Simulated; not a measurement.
# Simulated STM of HfGe2N4, 3 layers, AA', part 3 of 3

Wanted: filled- and empty-state images of HfGe2N4, 3 layers, AA'.

Plane-wave DFT, PBE-D3(BJ), built-in PAW (the session's first sound run).

So far. Step 4 (Another functional: hamiltonian.xc = "rpbe"): The gap is 1.26 eV. Step 5 (Another functional: hamiltonian.xc = "r2scan"): The gap is 1.62 eV.

## 7. The same run with other settings: efield.ramp_width = 0.04

Another changed input: it repeats the earlier run that gave the images with efield.ramp_width from 0.06 to 0.04; its output block differs too.

input.yaml reads:

```yaml
crystal:
  lattice:
    - [3.1368191531, 0.0, 0.0]
    - [-1.5684095766, 2.7165650737, 0.0]
    - [0.0, 0.0, 44.0696588698]
  atoms:
    - { symbol: "N", position: [0.0, 0.0, 0.1928764646] }
    - { symbol: Ge, position: [0.3333333333, 0.6666666667, 0.205951449] }
    - { symbol: "N", position: [0.3333333333, 0.6666666667, 0.2483788673] }
    - { symbol: Hf, position: [0.0, 0.0, 0.2760173976] }
    - { symbol: "N", position: [0.3333333333, 0.6666666667, 0.3036380988] }
    - { symbol: Ge, position: [0.3333333333, 0.6666666667, 0.3460211765] }
    - { symbol: "N", position: [0.0, 0.0, 0.3587354935] }
    - { symbol: "N", position: [0.3333333333, 0.6666666667, 0.4172887061] }
    - { symbol: Ge, position: [0.0, 0.0, 0.4299939438] }
    - { symbol: "N", position: [0.0, 0.0, 0.4723781533] }
    - { symbol: Hf, position: [0.3333333333, 0.6666666667, 0.5] }
    - { symbol: "N", position: [0.0, 0.0, 0.5276218467] }
    - { symbol: Ge, position: [0.0, 0.0, 0.5700060562] }
    - { symbol: "N", position: [0.3333333333, 0.6666666667, 0.5827112939] }
    - { symbol: "N", position: [0.0, 0.0, 0.6412645065] }
    - { symbol: Ge, position: [0.3333333333, 0.6666666667, 0.6539788235] }
    - { symbol: "N", position: [0.3333333333, 0.6666666667, 0.6963619012] }
    - { symbol: Hf, position: [0.0, 0.0, 0.7239826024] }
    - { symbol: "N", position: [0.3333333333, 0.6666666667, 0.7516211327] }
    - { symbol: Ge, position: [0.3333333333, 0.6666666667, 0.794048551] }
    - { symbol: "N", position: [0.0, 0.0, 0.8071235354] }
kpoints:
  mp_grid: { grid: [24, 24, 1] }
hamiltonian:
  xc: pbe
  dispersion: d3bj
scf:
  occupations: { method: fermi_dirac, width: 0.05 }
  convergence: { dr2_threshold: 1.0e-09 }
  n_extra_bands: 31
efield:
  axis: 3
  dipole_correction: true
  ramp_position: 0.97
  ramp_width: 0.04
output:
  band_densities: [{ e_range: [-2.0, 0] }, { e_range: [0, 2.0] }]
  write_potential: true
  write_density: true
  volumetric_format: npy
```

On the command line:

```console
> dft run input.yaml --threads 4 --pin off --max-ram 12288MiB --backend cpu --events-out ev --progress --plain --runs-dir out
```

The job ended after 3.5 min (4 threads of Arm Neoverse V1, shared host; peak memory 3.6 GiB; 14 min of CPU time).

Numbers from this step:

| Property | Result |
| --- | --- |
| dipole along the normal | -1.36e-6 e·Å |
| decay constant at -2 V | 1.499 Å⁻¹ |
| decay constant at +2 V | 1.095 Å⁻¹ |

Tip height over the top atom over a1 and a2. Constant current at the density 6.773e-05 e/Å^3, sample bias -2 V.

Ten even steps from '0' (2.84 Å) to '9' (3.16 Å):
```
999887654321123456788999
998876543211123456788999
988765432111123456788999
887654321111123456788888
776543211001123456778888
665432110001123456677777
554321100001123455666666
443211000001123445555555
332110000001123344455444
221110000011122333343333
211111111111122222332222
111111111111111222222211
222222222222111111111111
233333333322111100011112
344444444332211000011223
455555554432210000012234
566666655432210000122345
677777665433210001233456
788887765543211112345567
888888765532211122355678
999988765432211223456788
999988765432111234567889
999988765432112345678899
999987654322122345678999
```
Columns: a1 from 0 to 0.958; rows upwards: a2 from 0 to 0.958.

Tip height over the top atom over a1 and a2. Constant current at the density 2.427e-05 e/Å^3, sample bias +2 V.

Ten even steps from '0' (2.94 Å) to '9' (3.04 Å):
```
666666666666666666666666
666666677777777766666666
666667777888877776666666
666677888888888776666656
666778889999888776665555
566788999999988766555555
567788999999887765544445
567789999999877655444445
567889999998876544333344
567889999988765433222334
567889999887654332222334
567888988876543221112234
567788887765432110011234
567788877654321100011234
567777776543211000011234
566777665433210000012334
566666655432100000012345
566666554322100000122345
666666544322111111223445
666665544322211122234455
666665544333222233344556
666655544433333334445556
666665555444444445555666
666666555555555555566666
```
Columns: a1 from 0 to 0.958; rows upwards: a2 from 0 to 0.958.

```
                                  quantity  this run  earlier run  difference
              decay constant at -2 V (Å⁻¹)     1.499        1.499      8.7e-6
corrugation at -2 V, setpoint from 3 Å (Å)    0.3229       0.3229      7.9e-7
              decay constant at +2 V (Å⁻¹)     1.095        1.095      4.3e-4
corrugation at +2 V, setpoint from 3 Å (Å)    0.1023       0.1023      3.1e-6
```

Nothing in the table moves by 0.01 in its unit.

## 8. What came out

```yaml
filled_states_sample_bias_minus_0p8_v_setpoint_the_mean_density_at_3_a: corrugation 0.092 Å, highest over N
filled_states_sample_bias_minus_0p8_v_setpoint_the_mean_density_at_4p5_a: corrugation 0.015 Å, highest over N
filled_states_sample_bias_minus_2_v_setpoint_the_mean_density_at_3_a: corrugation 0.32 Å, highest over N
filled_states_sample_bias_minus_2_v_setpoint_the_mean_density_at_4p5_a: corrugation 0.11 Å, highest over N
filled_states_sample_bias_minus_3_v_setpoint_the_mean_density_at_3_a: corrugation 0.27 Å, highest over N
filled_states_sample_bias_minus_3_v_setpoint_the_mean_density_at_4p5_a: corrugation 0.090 Å, highest over N
empty_states_sample_bias_plus_0p8_v_setpoint_the_mean_density_at_3_a: corrugation 0.064 Å, highest over Ge
empty_states_sample_bias_plus_0p8_v_setpoint_the_mean_density_at_4p5_a: corrugation 0.0048 Å, too flat to name a site
empty_states_sample_bias_plus_2_v_setpoint_the_mean_density_at_3_a: corrugation 0.10 Å, highest over Ge
empty_states_sample_bias_plus_2_v_setpoint_the_mean_density_at_4p5_a: corrugation 0.020 Å, highest over Ge
empty_states_sample_bias_plus_3_v_setpoint_the_mean_density_at_3_a: corrugation 0.097 Å, highest over Ge
empty_states_sample_bias_plus_3_v_setpoint_the_mean_density_at_4p5_a: corrugation 0.017 Å, highest over Ge
```

The bright spots lie over N in the filled states and over Ge in the empty states, with corrugations from 0.0048 to 0.32 Å. Atoms moved by up to 1.3 Å in the relaxation, so the end structure is to be read from its coordinates and not from the name. Between 3 and 5 Å the density falls as exp(−2κz) with κ from 0.99 to 1.51 Å⁻¹, so the current drops by a factor of 7.2 to 20 per ångström. Biases count from the Fermi level of the run, which lies in the gap, so windows that don't reach a band edge give no image. The Tersoff-Hamann model takes an s-wave tip and leaves out forces between tip and sample. Spin-orbit coupling is left out, which matters for the bands of elements this heavy. The outer anions sit over the metal atoms, one of several polytypes of such layers and not the lowest for every compound.

[Logs are printed without paths, hosts, clocks, repeated set-up lines and the standing remarks that a program may print on its own settings, such as how far it seeks lower states.]

[Hosts, paths, dates, database ids (printed as entryN), source tags and the programs' standing remarks are cut or masked in the printed files.]
